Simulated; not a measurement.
# Band gap of CsH (rocksalt (001) film, 5 layers) from density functionals to GW

Wanted: a ladder of band gaps for CsH (rocksalt (001) film, 5 layers), cheapest first.

Calculated with an electronic-structure code; density functionals, hybrids and G0W0, plane waves, PAW.

## (1) Set-up

The cell holds 10 atoms: 5 Cs and 5 H. Its edges and angles: a = 4.509 Å, b = 4.509 Å, c = 47.400 Å, α = 90.0°, β = 90.0°, γ = 90.0°. It derives from CsH. Vacuum lies along c.

As a file:

```cif
data_structure
_symmetry_space_group_name_H-M 'P 1'
_symmetry_Int_Tables_number 1
_cell_length_a 4.5085
_cell_length_b 4.5085
_cell_length_c 47.4000
_cell_angle_alpha 90.000
_cell_angle_beta 90.000
_cell_angle_gamma 90.000
_cell_volume 963.49
loop_
_atom_site_label
_atom_site_type_symbol
_atom_site_fract_x
_atom_site_fract_y
_atom_site_fract_z
_atom_site_occupancy
Cs1 Cs 0.00000 0.00000 0.37230 1
H2 H 0.50000 0.50000 0.37352 1
Cs3 Cs 0.50000 0.50000 0.43626 1
H4 H 0.00000 0.00000 0.43544 1
Cs5 Cs 0.00000 0.00000 0.50000 1
H6 H 0.50000 0.50000 0.50000 1
Cs7 Cs 0.50000 0.50000 0.56374 1
H8 H 0.00000 0.00000 0.56456 1
Cs9 Cs 0.00000 0.00000 0.62770 1
H10 H 0.50000 0.50000 0.62648 1
```

The structure was relaxed with LDA (ions only). The runs that relaxed it are not among those shown. Spin-orbit coupling is left out unless a step names it. The Coulomb interaction is cut off across the vacuum.

## (2) LDA on the 4×4×1 mesh

The cheap functional maps the bands first; the places of the edges decide which points the dearer methods must see.

This step: DFT, LDA, plane waves, PAW; PAW set soft_1.

input.yaml

```yaml
crystal:
  lattice:
    - [4.5085128368, 0.0, 0.0]
    - [0.0, 4.5085128368, 0.0]
    - [0.0, 0.0, 47.4]
  atoms:
    - { symbol: Cs, position: [0.0, 0.0, 0.3723029353] }
    - { symbol: H, position: [0.5, 0.5, 0.3735165359] }
    - { symbol: Cs, position: [0.5, 0.5, 0.4362594546] }
    - { symbol: H, position: [0.0, 0.0, 0.4354435434] }
    - { symbol: Cs, position: [0.0, 0.0, 0.5] }
    - { symbol: H, position: [0.5, 0.5, 0.5] }
    - { symbol: Cs, position: [0.5, 0.5, 0.5637405454] }
    - { symbol: H, position: [0.0, 0.0, 0.5645564566] }
    - { symbol: Cs, position: [0.0, 0.0, 0.6276970647] }
    - { symbol: H, position: [0.5, 0.5, 0.6264834641] }
  periodic: [true, true, false]
kpoints:
  mp_grid: { grid: [4, 4, 1] }
  band_path:
    path: [[0, 0, 0], [0.5, 0, 0], [0.5, 0.5, 0], [0, 0.5, 0], [0, 0, 0]]
    npoints: 10
hamiltonian:
  xc: lda
  pseudopotentials: { kind: paw, paw: { folder: soft_1 }, xc_functional: pbe }
scf:
  occupations: { method: fermi_dirac, width: 0.02 }
  n_extra_bands: 7
output:
  eigenvalues: true
  forces: true
  stress: true
  write_density: true
  write_potential: true
  elf: true
  volumetric_format: npy
```

Launch:

```
dft run input.yaml --threads 2 --pin off --max-ram 92160MiB --backend cuda --events-out ev --progress --plain --runs-dir out --devices 1 --max-vram 13GiB
```

Numbers of over 12 decimals in the logs are rounded to 6 here.

The log of the run:

```text
scf.n_extra_bands = 7 over 25 filled bands (N_el = 50.0): the run solves 32 bands
GPUs: using 1 of 1 available (devices: 1).
Engine: dft, x86_64-unknown-linux-gnu
Pseudopotentials: kind: paw
Pseudopotential: Cs, paw, valence charge 9, recommended cutoff 420 eV (normal), soft_1/Cs.paw
Pseudopotential: H, paw, valence charge 1, recommended cutoff 420 eV (normal), soft_1/H.paw
Functional definition: SPW92
  exchange = slater_x
  correlation = pw_c
device memory: the entry about to start is reckoned to put 4.8 GiB on a device that reports 37.1 GiB free (of which the cap on the GPU budget leaves the run 13.0 GiB)
GPU FFT provider: cuFFT
GPU libraries: cuBLAS 13.8.2, cuFFT 12.4.0, cuSOLVER 12.3.4
Crystal: 10 atoms, lattice volume = 963.485 Å³
Basis set: ecut = 420 eV, 18927 PW (Γ)
Bands: 32, of which v1, the nominal top of the filled ones, is band 25 counted from 1 (24 counted from 0)
Symmetry: 16 space group operations
Space group: P4/mmm (ITA 123), of the structure as read, at distance tolerance 9.9e-5 Å
k-points: 6 of 16
Non-local potential: Cs, projectors of the file, l = 0: 3, l = 1: 2, l = 2: 2, l = 3: 2
Non-local potential: H, projectors of the file, l = 0: 2, l = 1: 1
PAW form: soft (Blöchl's): semilocal exchange-correlation on the pseudo side does not see the compensation charge
PAW frozen core: Cs, regenerated for the run's functional, and the local potential with it (the file was generated under x = pbe(κ = 0.804, μ = 0.219515), c = pbe(β = 0.066725))
PAW one-centre angular grid: Cs, 194 points (default); XC on 64 Gauss nodes
PAW one-centre angular grid: H, 110 points (default); XC on 64 Gauss nodes
Initial density: superposition of atomic densities (neutral atoms: chi_scale 0, normalization atom)
Initial wavefunctions: pseudopotential atomic-orbital guess
GPU buffer pool allocated for 327680 grid points (all kernels)
GPU transforms: local potential and band sums: pruned to the plane-wave sphere, on 32×32×320
Functional: x = slater, c = lda
SCF iter   1: F=—  HF=-27608.922140 eV  |F-HF|=—  |Δ(HF+E_count)|=         —  Δρ=2.45e-2  dr2=1.10e1  ethr=3.10e-3  ⟨swp⟩=26.0  Hψ=2010  notcnv=0
preconditioner: auto → Resta (q_TF=auto, 1.666 Å⁻¹)  ε∞=1.6  [insulator: Δε(μ)=3.545 eV  Ē_g=9.757 eV  σ=0.020 eV  W_gap=1.00  n_scr=76 (ndim 8)  ℏωp=7.6 eV  f_vac=0.616  D(μ)=0.00/eV (n_scr^D=0)  ε∞_Penn≈1.6  vacuum switching on, ρ_ref=6.9e-3 e/Å³]
SCF iter   2: F=—  HF=-27604.889057 eV  |F-HF|=—  |Δ(HF+E_count)|=    4.03e0  Δρ=5.69e-3  dr2=8.56e-1  ethr=3.10e-3  ⟨swp⟩=3.8  Hψ=455  notcnv=0  defer=10
SCF iter   3: F=—  HF=-27604.667751 eV  |F-HF|=—  |Δ(HF+E_count)|=   2.21e-1  Δρ=2.79e-3  dr2=5.41e-2  ethr=1.71e-3  ⟨swp⟩=3.0  Hψ=319  notcnv=0  defer=10
SCF iter   4: F=—  HF=-27604.674345 eV  |F-HF|=—  |Δ(HF+E_count)|=   6.59e-3  Δρ=5.40e-4  dr2=7.45e-3  ethr=1.08e-4  ⟨swp⟩=4.3  Hψ=386  notcnv=0  defer=10
SCF iter   5: F=—  HF=-27604.672823 eV  |F-HF|=—  |Δ(HF+E_count)|=   1.52e-3  Δρ=1.82e-4  dr2=5.81e-4  ethr=1.49e-5  ⟨swp⟩=3.2  Hψ=341  notcnv=0  defer=10
SCF iter   6: F=—  HF=-27604.672729 eV  |F-HF|=—  |Δ(HF+E_count)|=   9.41e-5  Δρ=3.62e-5  dr2=1.39e-5  ethr=1.16e-6  ⟨swp⟩=2.8  Hψ=324  notcnv=0  defer=10
SCF iter   7: F=—  HF=-27604.672786 eV  |F-HF|=—  |Δ(HF+E_count)|=   5.72e-5  Δρ=1.53e-5  dr2=5.32e-6  ethr=2.78e-8  ⟨swp⟩=2.8  Hψ=359  notcnv=0  defer=10
SCF iter   8: F=—  HF=-27604.672784 eV  |F-HF|=—  |Δ(HF+E_count)|=   1.63e-6  Δρ=3.26e-6  dr2=1.58e-7  ethr=1.06e-8  ⟨swp⟩=2.3  Hψ=303  notcnv=0  defer=10
SCF iter   9: F=-27604.672784 eV  HF=-27604.672784 eV  |F-HF|=5.93e-9  |Δ(HF+E_count)|=   4.29e-8  Δρ=8.01e-7  dr2=1.04e-8  ethr=2.00e-10  ⟨swp⟩=28.5  Hψ=2113  notcnv=0
SCF 1 converged in 9 iterations: F = -27604.672784 eV  dr2 = 1.04e-8
[...]
device memory: the entry about to start is reckoned to put 3.4 GiB on a device that reports 37.1 GiB free (of which the cap on the GPU budget leaves the run 13.0 GiB)
NSCF: frozen V_eff on 41 k-points
WARN: The output density's exchange-correlation potential varies sharply where the density is thin. Do not read a vacuum level from v_tot or v_xc, or from such a field of the output density. On a cell that repeats whose density bears no net charge and no dipole along the vacuum's axis use v_es (v_loc + v_h of the components); under efield.dipole_correction with no amplitude use v_es + v_field, which holds any externa [...]
SCF converged after 9 iterations
Free energy (F): -27604.672784 eV
Harris-Foulkes:  -27604.672784 eV  (|F-HF|=5.93e-9)
Internal energy: -27604.672784 eV  (E = F + TS)
E sigma→0 (E₀):  -27604.672784 eV
Fermi energy:    -2.338858 eV
--- Per-component energies (eV) ---
  E_band       = -640.605766
  E_kinetic    = 782.587565
  E_local      = -77819.589779  (includes V_loc(G=0)·N_el)
  E_nonlocal   = 127.630011
  E_hartree    = 38532.033313
  E_xc         = -932.936104
  E_vxc        = -744.630718  (∫ρ·V_xc dr)
  E_paw        = -24484.679142  (= ΣΔE_a)
  E_vpaw       = -50.658681  (= ΣTr[D̂ρ^β])
  E_aug_tail   = -0.004030  (compensation charges beyond the density's cutoff)
  E_ewald      = 36188.932582
  E_core_change = 1.352799  (= ΣΔE_core)
  E_smearing   = -0.000000  (= −TS)
  E_closure    = 0.000000  (closes the sum)
  Σ components = -27604.672784   (vs F -27604.672784, Δ=0.00e0)
--- Forces (eV/Å), atoms counted from 1 ---
  atom   1  Cs     0.00000000     0.00000000    -0.00180404
  atom   2  H      0.00000000     0.00000000    -0.00175173
  atom   3  Cs     0.00000000     0.00000000    -0.00165320
  atom   4  H      0.00000000     0.00000000    -0.00081951
  atom   5  Cs    -0.00000000     0.00000000     0.00000000
  atom   6  H      0.00000000    -0.00000000     0.00000000
  atom   7  Cs     0.00000000     0.00000000     0.00165320
  atom   8  H      0.00000000     0.00000000     0.00081951
  atom   9  Cs     0.00000000     0.00000000     0.00180404
  atom  10  H      0.00000000     0.00000000     0.00175173
  max |Σ_I F_I| component: 4.93e-31 eV/Å
--- 2D stress c σ (N/m, compression-positive) ---
       -2.224773       0.000000       0.000000
        0.000000      -2.224773       0.000000
        0.000000       0.000000       0.000000
  P = ½ c Tr σ = -2.2248 N/m
--- Band table (eV; the first three rows and the last of 6) ---
  k-point 0: bands = [... 21 lower, -4.7763, -4.6605, -4.4156, -4.3959, -0.7327 (-0.7340°), -0.7323 (-0.7336°), -0.6274 (-0.6274°), -0.2614 (-0.2613°), ... 3 higher]
  k-point 1: bands = [... 21 lower, -4.2570, -4.2553, -3.9762, -3.9164, -0.6939 (-0.6939°), -0.6289 (-0.6291°), -0.4689 (-0.4689°), -0.1984 (-0.1992°), ... 3 higher]
  k-point 2: bands = [... 21 lower, -3.8735, -3.6053, -3.4793, -3.3149, -1.3587, -1.3291, -0.8780, -0.8336, ... 3 higher]
  k-point 5: bands = [... 21 lower, -4.6177, -4.3302, -4.2164, -4.0598, -0.4301, -0.4301, -0.0105, -0.0105, ... 3 higher]
  ° read free of the cell's end (the report's vacuum.weakly_bound_levels)
```

Run time: 11 s. Hardware: 1 × NVIDIA H100 80GB HBM3 (shared by 6 runs) with 2 threads of AMD EPYC 7R13 (Zen 3), shared host; peak memory 1.1 GiB; 14 s of CPU time.

Reading the cycles: dr2 is the Hartree energy of the density residual (eV), the measure of convergence; HF is the Harris–Foulkes estimate of the energy, which meets the free energy F at convergence.

This step gave:

```
filled bands                    : 25
gap                             : 1.956 eV
valence top at                  : X
conduction bottom at            : X
least direct gap                : 1.956 eV
cell height                     : 47.40 Å
thickness between outer atoms   : 12.11 Å
ionisation potential (top face) : 3.315 eV
electron affinity (top face)    : 1.359 eV
```

The gap is direct, at (0.500, 0.000, 0.000).

## (3) LDA+SOC on the 4×4×1 mesh

Spin-orbit coupling can split or shift the edges; a non-collinear run measures by how much.

This step: DFT, LDA with spin-orbit coupling, plane waves, PAW; PAW set soft_1.

Edit input.yaml of step 2 so:

```diff
@@ -20,10 +20,13 @@
   band_path:
-    path: [[0, 0, 0], [0.5, 0, 0], [0.5, 0.5, 0], [0, 0.5, 0], [0, 0, 0]]
-    npoints: 10
+    path: [[0.0, 0.0, 0.0], [0.5, 0.0, 0.0], [0.5, 0.5, 0.0], [0.0, 0.5, 0.0]]
+    npoints: 1
 hamiltonian:
   xc: lda
-  pseudopotentials: { kind: paw, paw: { folder: soft_1 }, xc_functional: pbe }
+  pseudopotentials: { kind: paw_fr, paw: { folder: soft_1 }, xc_functional: pbe }
 scf:
-  occupations: { method: fermi_dirac, width: 0.02 }
-  n_extra_bands: 7
+  occupations: { method: fixed }
+  n_extra_bands: 14
+magnetization:
+  noncollinear: true
+  spin_orbit: true
 output:
@@ -32,5 +35 @@
   stress: true
-  write_density: true
-  write_potential: true
-  elf: true
-  volumetric_format: npy
```

The log of the run:

```text
[...]
GPUs: using 1 of 1 available (devices: 1).
[...]
non-collinear run that drives no moment, with spin-orbit: no starting moment large enough to seed its density (crystal.atoms[].spin), no starting occupations that ask for one, no magnetisation constraint and no magnetic field, so the semilocal B_xc is pinned to zero
[...]
GPU FFT provider: cuFFT
GPU libraries: cuBLAS 13.8.2, cuFFT 12.4.0, cuSOLVER 12.3.4
Crystal: 10 atoms, lattice volume = 963.485 Å³
Basis set: ecut = 420 eV, 18927 PW (Γ)
Bands: 64, of which v1, the nominal top of the filled ones, is band 50 counted from 1 (49 counted from 0)
Symmetry: 16 space group operations + 16 with time reversal
[...]
k-points: 6 of 16
Projection manifold: j_resolved (fully-relativistic pseudo-atomic orbitals)
[...]
atom   9  Cs     0.00000000     0.00000000     0.00113972
  atom  10  H      0.00000000     0.00000000     0.00101503
  max |Σ_I F_I| component: 4.34e-19 eV/Å
--- 2D stress c σ (N/m, compression-positive) ---
       -2.236770       0.000000       0.000000
        0.000000      -2.236770       0.000000
        0.000000       0.000000       0.000000
  P = ½ c Tr σ = -2.2368 N/m
--- Band table (eV; the first three rows and the last of 6) ---
  k-point 0: bands = [... 46 lower, -4.4168, -4.4168, -4.3959, -4.3959, -0.7356 (-0.7369°), -0.7356 (-0.7369°), -0.7350 (-0.7363°), -0.7350 (-0.7363°), ... 10 higher]
  k-point 1: bands = [... 46 lower, -3.9775, -3.9775, -3.9164, -3.9164, -0.6971 (-0.6972°), -0.6971 (-0.6972°), -0.6296 (-0.6298°), -0.6296 (-0.6298°), ... 10 higher]
  k-point 2: bands = [... 46 lower, -3.4807, -3.4807, -3.3157, -3.3157, -1.3589, -1.3589, -1.3294, -1.3294, ... 10 higher]
  k-point 5: bands = [... 46 lower, -4.2191, -4.2191, -4.0627, -4.0627, -0.4356, -0.4356, -0.4281, -0.4281, ... 10 higher]
  ° read free of the cell's end (the report's vacuum.weakly_bound_levels)
[key lines of the parts left out:]
SCF converged after 9 iterations
Magnetization: |M| = 0.0000 μB,  M = (+0.0000, +0.0000, +0.0000) μB
Free energy (F): -27625.191550 eV
Fermi energy:    -3.315654 eV
```

Run time: 9.5 s. Hardware: 1 × NVIDIA H100 80GB HBM3 (shared by 6 runs) with 2 threads; peak memory 1.2 GiB; 12 s of CPU time.

Numbers from this step:

```
gap                             : 1.957 eV
valence top at                  : X
conduction bottom at            : X
least direct gap                : 1.957 eV
cell height                     : 47.40 Å
thickness between outer atoms   : 12.11 Å
ionisation potential (top face) : 3.315 eV
electron affinity (top face)    : 1.359 eV
```

The gap is that of LDA.

## (4) HSE06 on the 4×4×1 mesh

The screened hybrid is the usual rung above semilocal functionals: a quarter of exact exchange, cut off beyond a few ångström.

This step: DFT, HSE06, plane waves, PAW; PAW set soft_1.

Edit input.yaml of step 3 so:

```diff
@@ -23,13 +23,12 @@
 hamiltonian:
-  xc: lda
-  pseudopotentials: { kind: paw_fr, paw: { folder: soft_1 }, xc_functional: pbe }
+  xc: hse06
+  pseudopotentials: { kind: paw, paw: { folder: soft_1 } }
 scf:
   occupations: { method: fixed }
-  n_extra_bands: 14
-magnetization:
-  noncollinear: true
-  spin_orbit: true
+  n_extra_bands: 7
 output:
   eigenvalues: true
-  forces: true
-  stress: true
+  write_density: true
+  write_potential: true
+  elf: true
+  volumetric_format: npy
```

The log of the run:

```text
[...]
GPUs: using 1 of 1 available (devices: 1).
[...]
davidson cushion auto → on  (no smearing: the cushion is to keep the highest requested band from converging to the state above it; pin scf.eigensolver.cushion to override)
[...]
GPU FFT provider: cuFFT
GPU libraries: cuBLAS 13.8.2, cuFFT 12.4.0, cuSOLVER 12.3.4
Crystal: 10 atoms, lattice volume = 963.485 Å³
Basis set: ecut = 420 eV, 18927 PW (Γ)
[...]
k-point 0: bands = [... 21 lower, -5.1050, -5.0889, -4.8135, -4.7543, -0.5003, -0.4994, 0.2911, 0.6228, ... 3 higher]
  k-point 1: bands = [... 21 lower, -4.6769, -4.5925, -4.3689, -4.2749, -0.2032, -0.1938, 0.4185, 0.4921, ... 3 higher]
  k-point 2: bands = [... 21 lower, -4.2850, -4.0137, -3.8741, -3.7230, -0.4699, -0.4507, -0.0266, 0.0073, ... 3 higher]
  k-point 5: bands = [... 21 lower, -5.0473, -4.7529, -4.6287, -4.4758, 0.4868, 0.4868, 0.8850, 0.8850, ... 3 higher]
  the weakly bound empty levels are not read free of the cell's end (exact_exchange)
[key lines of the parts left out:]
Free energy (F): -28460.223026 eV
Fermi energy:    -3.722992 eV
```

Run time: 56 s. Hardware: 1 × NVIDIA H100 80GB HBM3 (shared by 6 runs) with 2 threads; peak memory 1.9 GiB.

Numbers from this step:

| Property | Result |
| --- | --- |
| gap | 3.223 eV |
| valence top at | X |
| conduction bottom at | Γ |
| least direct gap | 3.253 eV |
| ionisation potential (top face) | 3.723 eV |
| electron affinity (top face) | 0.5001 eV |

The gap stands +1.27 eV against LDA, and the conduction bottom moves to Γ.

## (5) G0W0@LDA, 4×4×1 mesh, 1146 empty bands, screening to 65 eV, PAW set soft_1 files

Now the one-shot GW correction: screening in the RPA, then the self-energy of the levels asked for. This step takes PAW set soft_1 files.

This step: G0W0 on LDA, plane waves, PAW; PAW set soft_1.

Edit input.yaml of step 4 so:

```diff
@@ -19,16 +19,13 @@
   mp_grid: { grid: [4, 4, 1] }
-  band_path:
-    path: [[0.0, 0.0, 0.0], [0.5, 0.0, 0.0], [0.5, 0.5, 0.0], [0.0, 0.5, 0.0]]
-    npoints: 1
 hamiltonian:
-  xc: hse06
-  pseudopotentials: { kind: paw, paw: { folder: soft_1 } }
+  xc: lda
+  pseudopotentials: { kind: paw, paw: { folder: soft_1 }, xc_functional: pbe }
 scf:
   occupations: { method: fixed }
-  n_extra_bands: 7
-output:
-  eigenvalues: true
-  write_density: true
-  write_potential: true
-  elf: true
-  volumetric_format: npy
+  convergence: { dr2_threshold: 1.0e-10 }
+gw:
+  n_empty_bands: 1146
+  ecut_chi: 65.0
+  qp_bands: [v3, c3]
+  qp_kpoints: band_edges
+  screening: { model: contour_deformation }
```

The log of the run:

```text
GPUs: using 1 of 1 available (devices: 1).
[...]
GPU FFT provider: cuFFT
GPU libraries: cuBLAS 13.8.2, cuFFT 12.4.0, cuSOLVER 12.3.4
Crystal: 10 atoms, lattice volume = 963.485 Å³
Basis set: ecut = 420 eV, 18927 PW (Γ)
Bands: 35, of which v1, the nominal top of the filled ones, is band 25 counted from 1 (24 counted from 0)
[... 1 set-up line as in the run before ...]
[...]
k-points: 6 of 16
[...]
5    24     -4.2163   -12.9408     2.2226    -9.4515  0.7147    -5.5871    -5.4830  root ?
     5    25     -4.0597   -13.2096     2.1455    -9.8074  0.7245    -5.4027    -5.3163  root
     5    26     -0.4300    -3.5820    -3.3666    -8.0703  0.8058     0.7347     0.6917  root
     5    27     -0.4300    -3.5820    -3.3666    -8.0703  0.8058     0.7347     0.6917  root
     5    28     -0.0104    -3.7703    -3.3077    -8.2309  0.8018     1.1960     1.1425  root
[key lines of the parts left out:]
SCF converged after 10 iterations
Free energy (F): -27604.672784 eV
Fermi energy:    -3.314847 eV
```

Run time: 69 s. Hardware: 1 × NVIDIA H100 80GB HBM3 (shared by 6 runs) with 2 threads; peak memory 5.6 GiB; 1.9 min of CPU time.

This step gave:

```yaml
bands_summed: 1171
plane_waves_in_the_screening_matrix: 1103
g0w0_gap_on_the_mesh: 4.256 eV
k_of_the_valence_top: 0, -0.5, 0
k_of_the_conduction_bottom: 0, -0.5, 0
starting_gap_on_the_mesh: 1.956 eV
least_direct_g0w0_gap_on_the_computed_points: 4.256 eV
```

The gap on the mesh goes from 1.96 eV to 4.26 eV, a correction of +2.30 eV. Between the two edge states, bare exchange in place of the xc potential would open the gap by 7.28 eV, and correlation takes back 4.98 eV.

## (6) The ladder

Times are wall times on 1 × NVIDIA H100 80GB HBM3 (shared by 6 runs) with 2 threads of AMD EPYC 7R13 (Zen 3), shared host, good to a factor of about two. G0W0 rows are gaps on the mesh, lowered by the amount that the mesh misses the start's edges, a rough step that assumes the same correction there, and left as they are where G0W0 moved an edge. Each GW time includes its own self-consistent start, and the row with a band path holds that path's cost.

| level | mesh | empty bands, cutoff | gap (eV) | least direct gap (eV) | time |
| --- | --- | --- | --- | --- | --- |
| LDA | 4×4×1 | - | 1.96 | 1.96 | 11 s |
| LDA+SOC | 4×4×1 | - | 1.96 | 1.96 | 9.5 s |
| HSE06 | 4×4×1 | - | 3.22 | 3.25 | 56 s |
| G0W0@LDA | 4×4×1 | 1146, 65 eV | 4.26 | - | 69 s |

## (7) Outcome

- LDA: 1.96 eV
- LDA+SOC: 1.96 eV
- HSE06: 3.22 eV
- G0W0@LDA: 4.26 eV (1171 bands)
- how G0W0 is read: gap on the mesh, lowered by the amount that the mesh misses the start's edges, a rough step that assumes the same correction there
- known limits: not at the basis limit; coarse mesh for a sheet; no spin-orbit coupling

In words: No functional comes within 0.25 eV of G0W0@LDA. Of the functionals, HSE06 lies nearest G0W0@LDA (−1.03 eV). Spin-orbit coupling changes the LDA gap by +0.001 eV; only rows marked SOC hold it. Bands and cutoff are finite, so the gap is not at the basis limit. The miss can reach some tenths of an eV and take either sign; the mesh is an error of its own. In a film the band edges may be surface states, so its gap need not approach the bulk's. At these cutoffs the gaps of films stand short of the band limit, often by tenths of an eV, while the trend with thickness is less touched. The mesh in the plane is coarse for a sheet; gap and any exciton binding can still move on denser ones.

[Paths, hosts, dates, memory and timing lines, banners, echoed tables and standing remarks are left out of the program output.]

[Logs are printed without paths, hosts, clocks, repeated set-up lines and the standing remarks that a program may print on its own settings, such as how far it seeks lower states.]

[Runs of the session that timed out or met a known fault of the program may be left out.]

[Cells called generated may have been cut or substituted from an entry of the Crystallography Open Database or the Materials Project.]

[Hosts, paths, dates, database ids (printed as entryN), source tags and the programs' standing remarks are cut or masked in the printed files.]
